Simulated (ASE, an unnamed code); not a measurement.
**What do other settings change for (112) antiphase boundary in ZnCu (432 atoms)?**

The cell holds 432 atoms: 216 Cu and 216 Zn. Cell: a = 12.516 Å, b = 15.329 Å, c = 28.904 Å, α = 90.0°, β = 90.0°, γ = 90.0°. It derives from ZnCu (CsCl-type). CsCl-type ZnCu (a = 2.95 Å); two domains of 2 periods along [112], Cu and Zn exchanged in the upper one; 3 x 3 in-plane cells; not relaxed, displaced by a Gaussian of 0.02 Å. Regions: domain 1, 216 atoms (108 Cu and 108 Zn); domain 2, 216 atoms (108 Zn and 108 Cu).

Geometry: as built.

Reference run: Kohn-Sham DFT, PBE, PAW (set soft_2), plane waves (unnamed code), cutoff 420 eV, k-mesh 2×1×1, methfessel-paxton smearing of 0.15 eV.

```
r.m.s. force component                           : 0.1496 eV/Å
pressure                                         : 1.679 GPa
spacing of highest filled and lowest empty level : 0.0985 eV
SCF cycles                                       : 10
time                                             : 31 s on 1 × NVIDIA GB200 with 32 threads of Arm Neoverse V2, shared host
```

Variants, in no order:
A. support functions low
B. Γ point alone
C. functional revPBE

**Question.** Rank the variants by how far their forces lie from the reference's, least first.

A, C, B.

```csv
variant,"Δ force, r.m.s. (meV/Å)",share of r.m.s. force (%)
A. support functions low,0.802,0.536
C. functional revPBE,6.10,4.07
B. Γ point alone,12.7,8.51
```

[Logs are printed without paths, hosts, clocks, repeated set-up lines and the standing remarks that a program may print on its own settings, such as how far it seeks lower states.]

[Hosts, paths, dates, database ids (printed as entryN), source tags and the programs' standing remarks are cut or masked in the printed files.]
